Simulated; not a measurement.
# Pt-Re stack of (100) layers: lattice stability ahead of a resistivity run

Question: is the lattice of Pt-Re stack of (100) layers stable, and if so, what are its coupling constant and resistivity?

Program: an electronic-structure code. Level of theory: DFT LDA, scalar-relativistic, plane waves, PAW; PAW set soft_1. Results are calculated unless marked as measured.

**1. The structure**

The cell holds 2 atoms: 1 Pt and 1 Re. Its edges and angles: a = 2.750 Å, b = 2.750 Å, c = 12.944 Å, α = 90.0°, β = 90.0°, γ = 90.0°. Vacuum lies along c.

**2. Rough relaxation**

The start is far from rest, so a relaxation with loose thresholds does the first part.

The input, input.yaml:

```yaml
crystal:
  lattice:
    - [2.74983, 0.0, 0.0]
    - [0.0, 2.74983, 0.0]
    - [0.0, 0.0, 12.94442]
  atoms:
    - { symbol: Pt, position: [0.0, 0.0, 0.4248935] }
    - { symbol: Re, position: [0.5, 0.5, 0.5751065] }
  periodic: [true, true, false]
kpoints:
  mp_grid: { grid: [8, 8, 1] }
hamiltonian:
  xc: lda
  pseudopotentials: { kind: paw, paw: { folder: soft_1 }, xc_functional: pbe }
scf:
  occupations: { method: gaussian, width: 0.1 }
output:
  forces: true
  stress: true
  eigenvalues: true
relax:
  adjacent_minimum: "off"
  f_tol: 0.05
  max_steps: 80
  cell: { stress_2d_tol: 0.02 }
```

The run is started by

```
$ dft run input.yaml --threads 4 --pin off --max-ram 12288MiB --backend cpu --events-out ev --progress --plain --runs-dir out
```

Numbers of over 12 decimals in the logs are rounded to 6 here.

Log:

```text
Warning: crystal.periodic: the lattice vector that does not repeat stood 0.000° off the slab's normal, 12.944 Å along it as the deck builds it. The run solves the slab on a vector along the normal, 27.689 Å long, with every atom where it was (on the deck's vector they left 11.00 Å outside them, and the widest stretch free of ions among them is 1.94 Å). A fractional position that the run reports is one of the run's ce [...]
The last accepted step is kept in <dir> (removed where the run ends without a failure and the disk answers)
crystal.periodic: the lattice vector that does not repeat stood 0.000° off the slab's normal, 12.944 Å along it as the deck builds it. The run solves the slab on a vector along the normal, 27.689 Å long, with every atom where it was (on the deck's vector they left 11.00 Å outside them, and the widest stretch free of ions among them is 1.94 Å). A fractional position that the run reports is one of the run's cell, which [...]
Engine: dft, aarch64-unknown-linux-gnu
Pseudopotentials: kind: paw
Pseudopotential: Pt, paw, valence charge 18, recommended cutoff 420 eV (normal), soft_1/Pt.paw
Pseudopotential: Re, paw, valence charge 15, recommended cutoff 420 eV (normal), soft_1/Re.paw
Functional definition: SPW92
  exchange = slater_x
  correlation = pw_c
Crystal: 2 atoms, lattice volume = 209.371 Å³
Basis set: ecut = 420 eV, 4177 PW (Γ)
Bands: 21, of which v1, the nominal top of the filled ones, is band 17 counted from 1 (16 counted from 0)
Symmetry: 8 space group operations
Space group: P4mm (ITA 99), of the structure as read, at distance tolerance 5.9e-5 Å
k-points: 15 of 64
Non-local potential: Pt, projectors of the file, l = 0: 3, l = 1: 2, l = 2: 2, l = 3: 1
Non-local potential: Re, projectors of the file, l = 0: 3, l = 1: 2, l = 2: 2, l = 3: 1
PAW form: soft (Blöchl's): semilocal exchange-correlation on the pseudo side does not see the compensation charge
PAW frozen core: Pt, regenerated for the run's functional, and the local potential with it (the file was generated under x = pbe(κ = 0.804, μ = 0.219515), c = pbe(β = 0.066725))
PAW frozen core: Re, regenerated for the run's functional, and the local potential with it (the file was generated under x = pbe(κ = 0.804, μ = 0.219515), c = pbe(β = 0.066725))
PAW one-centre angular grid: Pt, 590 points (default); XC on 64 Gauss nodes
PAW one-centre angular grid: Re, 590 points (default); XC on 64 Gauss nodes
Initial density: superposition of atomic densities (neutral atoms: chi_scale 0, normalization atom)
Initial wavefunctions: pseudopotential atomic-orbital guess
Functional: x = slater, c = lda
SCF iter   1: F=—  HF=-22853.026893 eV  |F-HF|=—  |Δ(HF+E_count)|=         —  Δρ=4.78e-2  dr2=1.97e1  ethr=3.10e-3  ⟨swp⟩=12.6  Hψ=2615  notcnv=0
preconditioner: auto → LDOS  [metal: Δε(μ)=0.065 eV  Ē_g=5.663 eV  σ=0.100 eV  W_gap=0.35  n_scr=16 (ndim 8)  ℏωp=10.6 eV  f_vac=0.769  D(μ)=5.09/eV (n_scr^D=18)  β→1.0]
SCF iter   2: F=—  HF=-22852.305316 eV  |F-HF|=—  |Δ(HF+E_count)|=   7.22e-1  Δρ=2.73e-2  dr2=3.49e0  ethr=3.10e-3  ⟨swp⟩=4.1  Hψ=1061  notcnv=0  defer=5
SCF iter   3: F=—  HF=-22851.746682 eV  |F-HF|=—  |Δ(HF+E_count)|=   5.59e-1  Δρ=1.22e-2  dr2=1.21e0  ethr=3.10e-3  ⟨swp⟩=4.0  Hψ=947  notcnv=0  defer=5
SCF iter   4: F=—  HF=-22851.647553 eV  |F-HF|=—  |Δ(HF+E_count)|=   9.91e-2  Δρ=4.75e-3  dr2=2.34e-1  ethr=3.10e-3  ⟨swp⟩=2.9  Hψ=587  notcnv=0  defer=5
SCF iter   5: F=—  HF=-22851.637148 eV  |F-HF|=—  |Δ(HF+E_count)|=   1.04e-2  Δρ=1.93e-3  dr2=2.83e-2  ethr=7.09e-4  ⟨swp⟩=2.3  Hψ=488  notcnv=0  defer=5
SCF iter   6: F=—  HF=-22851.637292 eV  |F-HF|=—  |Δ(HF+E_count)|=   1.44e-4  Δρ=7.64e-4  dr2=2.54e-3  ethr=8.57e-5  ⟨swp⟩=2.9  Hψ=570  notcnv=0  defer=5
SCF iter   7: F=—  HF=-22851.637190 eV  |F-HF|=—  |Δ(HF+E_count)|=   1.02e-4  Δρ=2.41e-4  dr2=1.29e-4  ethr=7.70e-6  ⟨swp⟩=3.3  Hψ=586  notcnv=0  defer=5
SCF iter   8: F=—  HF=-22851.637185 eV  |F-HF|=—  |Δ(HF+E_count)|=   5.04e-6  Δρ=7.12e-5  dr2=1.72e-5  ethr=3.90e-7  ⟨swp⟩=3.7  Hψ=686  notcnv=0  defer=5
SCF iter   9: F=—  HF=-22851.637166 eV  |F-HF|=—  |Δ(HF+E_count)|=   1.88e-5  Δρ=1.70e-5  dr2=2.36e-6  ethr=5.21e-8  ⟨swp⟩=3.5  Hψ=640  notcnv=0  defer=5
SCF iter  10: F=—  HF=-22851.637167 eV  |F-HF|=—  |Δ(HF+E_count)|=   4.75e-7  Δρ=1.07e-5  dr2=9.00e-7  ethr=7.14e-9  ⟨swp⟩=3.0  Hψ=595  notcnv=0  defer=5
iter 11 did not close the SCF: its close was put off until two iterations running show no level that it waits for move by more than its bar (scf_convergence_deferred on its scf_iter line)
SCF iter  11: F=-22851.637167 eV  HF=-22851.637167 eV  |F-HF|=5.77e-8  |Δ(HF+E_count)|=   3.98e-8  Δρ=3.16e-6  dr2=3.34e-8  ethr=3.03e-10  ⟨swp⟩=13.6  Hψ=2295  notcnv=0
iter 12 did not close the SCF: its close was put off until two iterations running show no level that it waits for move by more than its bar (scf_convergence_deferred on its scf_iter line)
SCF iter  12: F=-22851.637167 eV  HF=-22851.637167 eV  |F-HF|=7.91e-9  |Δ(HF+E_count)|=   6.14e-8  Δρ=1.29e-6  dr2=3.72e-9  ethr=1.01e-10  ⟨swp⟩=4.1  Hψ=1303  notcnv=0
SCF iter  13: F=-22851.637167 eV  HF=-22851.637167 eV  |F-HF|=2.27e-9  |Δ(HF+E_count)|=   7.00e-9  Δρ=2.50e-7  dr2=1.32e-10  ethr=1.13e-11  ⟨swp⟩=3.9  Hψ=1290  notcnv=0
SCF 1 converged in 13 iterations: F = -22851.637167 eV  dr2 = 1.32e-10
  greatest PAW one-centre occupation: 1.000 electrons in one spin orbital (limit 2), on the Pt atom at site 0 (counted from 0), in its partial waves of l = 0
relax step   1: F+E_penalty+E_count = -22851.63716666 eV  Δ(F+E_penalty+E_count) = +0.000e0 eV  max|allowed force component| = 1.996e0 eV/Å  Δτ_max = 0.0000 Å  P = -15.322 N/m  Ω = 209.371 Å³  fix = [c, alpha, beta]  reactions: c +0.000 N/m  (13 SCF iters, dr2 threshold 1.00e-7 eV, accepted)
Crystal: 2 atoms, lattice volume = 189.233 Å³
Basis set: ecut = 420 eV, 3737 PW (Γ)
Initial density: handed on by an earlier stage of this run
Initial wavefunctions: those handed on with the density
SCF iter   1: F=—  HF=-22851.514333 eV  |F-HF|=—  |Δ(HF+E_count)|=         —  Δρ=2.05e-2  dr2=2.50e0  ethr=3.10e-3  ⟨swp⟩=12.4  Hψ=2529  notcnv=0
preconditioner: auto → LDOS  [metal: Δε(μ)=0.075 eV  Ē_g=7.478 eV  σ=0.100 eV  W_gap=0.40  n_scr=16 (ndim 8)  ℏωp=11.1 eV  f_vac=0.784  D(μ)=3.49/eV (n_scr^D=16)  β→1.0]
SCF iter   2: F=—  HF=-22851.374444 eV  |F-HF|=—  |Δ(HF+E_count)|=   1.40e-1  Δρ=1.15e-2  dr2=5.47e-1  ethr=3.10e-3  ⟨swp⟩=3.1  Hψ=814  notcnv=0  defer=5
SCF iter   3: F=—  HF=-22851.318013 eV  |F-HF|=—  |Δ(HF+E_count)|=   5.64e-2  Δρ=7.15e-3  dr2=1.04e-1  ethr=1.66e-3  ⟨swp⟩=3.1  Hψ=632  notcnv=0  defer=5
[...]
SCF iter  14: F=—  HF=-22852.001464 eV  |F-HF|=—  |Δ(HF+E_count)|=  3.27e-10  Δρ=8.22e-8  dr2=1.94e-11  ethr=1.00e-12  ⟨swp⟩=3.1  Hψ=588  notcnv=0  defer=5
SCF iter  15: F=—  HF=-22852.001464 eV  |F-HF|=—  |Δ(HF+E_count)|=  3.27e-11  Δρ=3.60e-8  dr2=7.39e-12  ethr=1.00e-12  ⟨swp⟩=1.1  Hψ=326  notcnv=0  defer=5
SCF iter  16: F=—  HF=-22852.001464 eV  |F-HF|=—  |Δ(HF+E_count)|=  2.55e-11  Δρ=1.29e-8  dr2=2.47e-12  ethr=1.00e-12  ⟨swp⟩=14.9  Hψ=2465  notcnv=0
SCF iter  17: F=-22852.001464 eV  HF=-22852.001464 eV  |F-HF|=4.37e-11  |Δ(HF+E_count)|=  4.73e-11  Δρ=1.07e-8  dr2=5.89e-13  ethr=1.00e-12  ⟨swp⟩=7.6  Hψ=1487  notcnv=0
SCF 3 converged in 17 iterations: F = -22852.001464 eV  dr2 = 5.89e-13
relax step   3: F+E_penalty+E_count = -22852.00146374 eV  Δ(F+E_penalty+E_count) = -3.643e-1 eV  max|allowed force component| = 7.945e-1 eV/Å  Δτ_max = 0.0334 Å  P = -7.870 N/m  Ω = 199.341 Å³  energy of the carried Pulay correction = +4.576e-4 eV  fix = [c, alpha, beta]  reactions: c -0.000 N/m  (17 SCF iters, accepted)
[...]
relax step   4: F+E_penalty+E_count = -22852.08721536 eV  Δ(F+E_penalty+E_count) = -8.575e-2 eV  max|allowed force component| = 4.675e-1 eV/Å  Δτ_max = 0.0154 Å  P = +1.231 N/m  Ω = 189.508 Å³  energy of the carried Pulay correction = +9.286e-4 eV  fix = [c, alpha, beta]  reactions: c +0.000 N/m  (9 SCF iters, dr2 threshold 2.00e-7 eV, accepted)
[...]
relax step   5: F+E_penalty+E_count = -22852.09396860 eV  Δ(F+E_penalty+E_count) = -6.753e-3 eV  max|allowed force component| = 1.396e-1 eV/Å  Δτ_max = 0.0101 Å  P = -0.284 N/m  Ω = 190.165 Å³  energy of the carried Pulay correction = +8.965e-4 eV  fix = [c, alpha, beta]  reactions: c -0.000 N/m  (7 SCF iters, dr2 threshold 2.00e-7 eV, accepted)
[...]
relax step   6: F+E_penalty+E_count = -22852.09583008 eV  Δ(F+E_penalty+E_count) = -1.861e-3 eV  max|allowed force component| = 1.529e-2 eV/Å  Δτ_max = 0.0088 Å  P = -0.108 N/m  Ω = 189.174 Å³  energy of the carried Pulay correction = +9.451e-4 eV  fix = [c, alpha, beta]  reactions: c -0.000 N/m  (7 SCF iters, dr2 threshold 2.00e-7 eV, accepted)
[...]
relax step   7: F+E_penalty+E_count = -22852.09589784 eV  Δ(F+E_penalty+E_count) = -6.776e-5 eV  max|allowed force component| = 7.454e-4 eV/Å  Δτ_max = 0.0016 Å  P = +0.002 N/m  Ω = 188.914 Å³  energy of the carried Pulay correction = +9.579e-4 eV  fix = [c, alpha, beta]  reactions: c +0.000 N/m  (6 SCF iters, dr2 threshold 2.05e-8 eV, accepted)
Initial wavefunctions: pseudopotential atomic-orbital guess (no wavefunctions were taken with the density)
iter 1 solved again at ethr=4.51e-7 eV; its pass at ethr=3.10e-3 eV (dr2=1.49e-4 eV) is discarded
SCF iter   1: F=—  HF=-22852.094689 eV  |F-HF|=—  |Δ(HF+E_count)|=         —  Δρ=9.74e-5  dr2=2.75e-6  ethr=4.51e-7  ⟨swp⟩=6.5  Hψ=4233  notcnv=0
preconditioner: auto → LDOS  [metal: Δε(μ)=0.038 eV  Ē_g=6.598 eV  σ=0.100 eV  W_gap=0.21  n_scr=16 (ndim 8)  ℏωp=11.1 eV  f_vac=0.772  D(μ)=3.46/eV (n_scr^D=16)  β→1.0]
SCF iter   2: F=—  HF=-22852.094685 eV  |F-HF|=—  |Δ(HF+E_count)|=   3.71e-6  Δρ=1.87e-5  dr2=5.64e-7  ethr=8.34e-9  ⟨swp⟩=3.5  Hψ=761  notcnv=0
SCF iter   3: F=—  HF=-22852.094685 eV  |F-HF|=—  |Δ(HF+E_count)|=   6.61e-8  Δρ=9.31e-6  dr2=2.07e-7  ethr=1.71e-9  ⟨swp⟩=3.7  Hψ=755  notcnv=0
SCF iter   4: F=—  HF=-22852.094685 eV  |F-HF|=—  |Δ(HF+E_count)|=   1.78e-8  Δρ=2.40e-6  dr2=8.76e-9  ethr=6.28e-10  ⟨swp⟩=3.7  Hψ=667  notcnv=0
SCF iter   5: F=—  HF=-22852.094685 eV  |F-HF|=—  |Δ(HF+E_count)|=  4.91e-10  Δρ=3.22e-7  dr2=1.84e-10  ethr=2.66e-11  ⟨swp⟩=3.3  Hψ=712  notcnv=0
SCF iter   6: F=—  HF=-22852.094685 eV  |F-HF|=—  |Δ(HF+E_count)|=  2.15e-10  Δρ=1.40e-7  dr2=1.41e-10  ethr=1.00e-12  ⟨swp⟩=4.2  Hψ=734  notcnv=0
SCF iter   7: F=—  HF=-22852.094685 eV  |F-HF|=—  |Δ(HF+E_count)|=  4.37e-11  Δρ=8.15e-8  dr2=4.95e-11  ethr=1.00e-12  ⟨swp⟩=1.5  Hψ=355  notcnv=0
SCF iter   8: F=—  HF=-22852.094685 eV  |F-HF|=—  |Δ(HF+E_count)|=  3.64e-11  Δρ=4.07e-8  dr2=9.83e-12  ethr=1.00e-12  ⟨swp⟩=1.6  Hψ=379  notcnv=0
SCF iter   9: F=—  HF=-22852.094685 eV  |F-HF|=—  |Δ(HF+E_count)|=    0.00e0  Δρ=4.43e-8  dr2=4.62e-12  ethr=1.00e-12  ⟨swp⟩=15.2  Hψ=2406  notcnv=0
SCF iter  10: F=-22852.094685 eV  HF=-22852.094685 eV  |F-HF|=1.82e-11  |Δ(HF+E_count)|=  5.09e-11  Δρ=7.11e-9  dr2=2.26e-13  ethr=1.00e-12  ⟨swp⟩=8.0  Hψ=1637  notcnv=0
SCF 8 converged in 10 iterations: F = -22852.094685 eV  dr2 = 2.26e-13
relax step   8: F+E_penalty+E_count = -22852.09468524 eV  Δ(F+E_penalty+E_count) = +1.213e-3 eV  max|allowed force component| = 1.161e-4 eV/Å  Δτ_max = 0.0000 Å  P = +0.011 N/m  Ω = 188.914 Å³  fix = [c, alpha, beta]  reactions: c +0.000 N/m  stress off target by 1.13e-2 N/m on what of the cell is left free  SCF on the basis re-selected at this cell (its energy is not comparable with the rows above)  (10 SCF iters)
basis re-selected at this cell: Δ(F+E_penalty+E_count) = +1.213e-3 eV, ΔP = +0.009 N/m vs the last step (what re-selecting the basis moved, of the pressure what is left beyond the Pulay correction that the steps carried, after the strain that the cell walked since its last selection, with what the two solves' SCF thresholds leave and, on support functions, any second-order correction that the steps lacked; it is no measure of the basis error at this ecutwfc). The dense FFT grid was sized anew with the basis: this SCF ran on 18×18×192 points, the steps before it on 20×20×192, so part of this shift can come from that change (see relax.cell in the input reference). [rest of the remark cut]
SCF converged after 10 iterations
Free energy (F): -22852.094685 eV
Harris-Foulkes:  -22852.094685 eV  (|F-HF|=1.82e-11)
Internal energy: -22852.077362 eV  (E = F + TS)
E sigma→0 (E₀):  -22852.086024 eV
Entropy (-TS):   -0.017323 eV (-8.662 meV/atom)
Fermi energy:    -5.482865 eV
--- Per-component energies (eV) ---
  E_band       = -1172.488865
  E_kinetic    = 1120.994291
  E_local      = -85047.944831  (includes V_loc(G=0)·N_el)
  E_nonlocal   = 299.322379
  E_hartree    = 41748.434988
  E_xc         = -583.293365
  E_vxc        = -559.261976  (∫ρ·V_xc dr)
  E_paw        = -17654.489155  (= ΣΔE_a)
  E_vpaw       = -482.469848  (= ΣTr[D̂ρ^β])
  E_aug_tail   = 0.001118  (compensation charges beyond the density's cutoff)
  E_ewald      = 37264.114136
  E_core_change = 0.783078  (= ΣΔE_core)
  E_smearing   = -0.017323  (= −TS)
  E_closure    = -0.000000  (closes the sum)
  Σ components = -22852.094685   (vs F -22852.094685, Δ=0.00e0)
--- Forces (eV/Å), atoms counted from 1 ---
  atom   1  Pt     0.00000000     0.00000000    -0.00003215
  atom   2  Re     0.00000000     0.00000000     0.00020005
  max |Σ_I F_I| component: 1.68e-4 eV/Å
--- 2D stress c σ (N/m, compression-positive) ---
        0.011288       0.000000       0.000000
        0.000000       0.011288       0.000000
        0.000000       0.000000       0.000000
  P = ½ c Tr σ = 0.0113 N/m
--- Band table (eV; the first three rows and the last of 15) ---
  k-point 0: bands = [... 13 lower, -7.9403, -7.9072, -6.9171, -6.0551, -4.3729, -3.5279, -3.5279, -2.1760]
  k-point 1: bands = [... 13 lower, -7.8970, -7.5918, -6.5079, -6.4635, -5.4959, -3.4322, -2.7005, -2.2590]
  k-point 2: bands = [... 13 lower, -7.8731, -7.6452, -7.3535, -6.2479, -5.0907, -3.8276, -3.1976, -0.8058]
  k-point 14: bands = [... 13 lower, -6.2978, -6.2930, -4.2698, -4.1592, -0.1908, -0.1908, 0.2964, 3.9870]
--- Relaxed structure (7 steps of the walk, 6 accepted, 1 SCFs on fresh bases) ---
  F+E_penalty+E_count = -22852.09468524 eV   max|allowed force component| = 1.161e-4 eV/Å   (the final SCF, on the basis selected at the relaxed cell)
  cell:  # Å, volume = 188.9136 Å³
    - [2.612036, 0, 0]
    - [0, 2.612036, 0.0]
    - [0, 0.0, 27.68884032292]
  atoms:
    - { symbol: Pt, position: [0, 0, 0.199657] }
    - { symbol: Re, position: [0.5, 0.5, 0.267839] }
```

Wall time 16 s (4 threads of Arm Neoverse V2, shared host); peak memory 0.47 GiB; 59 s of CPU time.

The steps of the relaxation:

| step | energy less that of the first step (eV) | largest force component (eV/Å) | volume (Å³) |
| --- | --- | --- | --- |
| 1 | 0.0000 | 1.9963 | 209.37 |
| 2 | 0.3420 | 5.7230 | 189.23 |
| 3 | -0.3643 | 0.7945 | 199.34 |
| 4 | -0.4500 | 0.4674 | 189.51 |
| 5 | -0.4568 | 0.1396 | 190.16 |
| 6 | -0.4587 | 0.0153 | 189.17 |
| 7 | -0.4587 | 0.0007 | 188.91 |
| 8* | -0.4575 | 0.0001 | 188.91 |

Relaxation steps marked * repeat the geometry before them on a plane-wave basis chosen anew for their cell, so energy and pressure can jump there. Relaxation step 2 was tried and not accepted.

The run keeps the 8 symmetry operations that it works with, so distortions that break them were not tested.

| cell as run | before | after | change |
| --- | --- | --- | --- |
| a (Å) | 2.750 | 2.612 | -5.0 % |
| b (Å) | 2.750 | 2.612 | -5.0 % |

The atoms that moved most (Å, along periodic axes as changes of fractional coordinates times the final cell, across vacuum about the mean position):

| atom | dx | dy | dz | length |
| --- | --- | --- | --- | --- |
| Pt1 | 0.000 | 0.000 | 0.028 | 0.028 |
| Re2 | 0.000 | 0.000 | -0.028 | 0.028 |

The relaxed structure:

```xyz
2
Lattice="2.6120 0.0000 0.0000 0.0000 2.6120 0.0000 0.0000 0.0000 27.6888" Properties=species:S:1:pos:R:3
Pt    0.0000    0.0000    5.5283
Re    1.3060    1.3060    7.4162
```

Numbers from this step:

```
metallic on mesh  : yes
gap on the k-mesh : 0 eV
```

The relaxation ends with a largest force component of 1.2e-4 eV/Å.

**3. Relaxation**

Lattice constant and positions set the bands and the force constants, so the cell is relaxed first.

input.yaml, the sections that differ from step 2:

```yaml
crystal:
  lattice:
    - [2.6120363003, 0.0, 0.0]
    - [0.0, 2.6120363003, 0.0]
    - [0.0, 0.0, 27.6888403229]
  atoms:
    - { symbol: Pt, position: [0.0, 0.0, 0.1996565912] }
    - { symbol: Re, position: [0.5, 0.5, 0.2678393331] }
  periodic: [true, true, false]
kpoints:
  mp_grid: { grid: [12, 12, 1] }
relax:
  adjacent_minimum: "off"
  f_tol: 0.005
  max_steps: 80
  cell: { stress_2d_tol: 0.02 }
# hamiltonian, scf, output: as in step 2
```

Log:

```text
[the first part of the log is left out]
  E_xc         = -583.253457
  E_vxc        = -559.208946  (∫ρ·V_xc dr)
  E_paw        = -17654.506644  (= ΣΔE_a)
  E_vpaw       = -482.526185  (= ΣTr[D̂ρ^β])
  E_aug_tail   = 0.001123  (compensation charges beyond the density's cutoff)
  E_ewald      = 37138.011397
  E_core_change = 0.783078  (= ΣΔE_core)
  E_smearing   = -0.016701  (= −TS)
  E_closure    = 0.000000  (closes the sum)
  Σ components = -22852.061565   (vs F -22852.061565, Δ=0.00e0)
--- Forces (eV/Å), atoms counted from 1 ---
[...]
--- 2D stress c σ (N/m, compression-positive) ---
       -0.000984       0.000000      -0.000000
        0.000000      -0.000984       0.000000
       -0.000000       0.000000      -0.000000
  P = ½ c Tr σ = -0.0010 N/m
--- Band table (eV; the first three rows and the last of 28) ---
[...]
--- Relaxed structure (4 steps of the walk, 3 accepted, 1 SCFs on fresh bases) ---
[...]
cell:  # Å, volume = 189.6611 Å³
    - [2.617199, 0, 0]
    - [0, 2.617199, 0.0]
    - [0, 0.0, 27.6888403229]
  atoms:
    - { symbol: Pt, position: [0, 0, 0.199830] }
    - { symbol: Re, position: [0.500000, 0.500000, 0.267666] }
```

Wall time 18 s (4 threads); peak memory 0.47 GiB.

Relaxation path:

| step | energy less that of the first step (eV) | largest force component (eV/Å) | volume (Å³) |
| --- | --- | --- | --- |
| 1 | 0.0000 | 0.0330 | 188.91 |
| 2 | -0.0004 | 0.0161 | 189.60 |
| 3 | -0.0003 | 0.0322 | 189.61 |
| 4 | -0.0004 | 0.0001 | 189.66 |
| 5 | -0.0004 | 0.0001 | 189.66 |

The log counts 1 steps on a newly chosen plane-wave basis, not all of them marked here; energy and pressure can jump at such steps. Relaxation step 3 was tried and not accepted.

| cell as run | before | after | change |
| --- | --- | --- | --- |
| a (Å) | 2.612 | 2.617 | +0.2 % |
| b (Å) | 2.612 | 2.617 | +0.2 % |

The relaxed structure:

```xyz
2
Lattice="2.6172 0.0000 0.0000 0.0000 2.6172 0.0000 0.0000 0.0000 27.6888" Properties=species:S:1:pos:R:3
Pt    0.0000    0.0000    5.5331
Re    1.3086    1.3086    7.4114
```

The relaxation ends with a largest force component of 1.4e-4 eV/Å.

[end of part 1 of 2]

[Logs are printed without paths, hosts, clocks, repeated set-up lines and the standing remarks that a program may print on its own settings, such as how far it seeks lower states.]

[Hosts, paths, dates, database ids (printed as entryN), source tags and the programs' standing remarks are cut or masked in the printed files.]
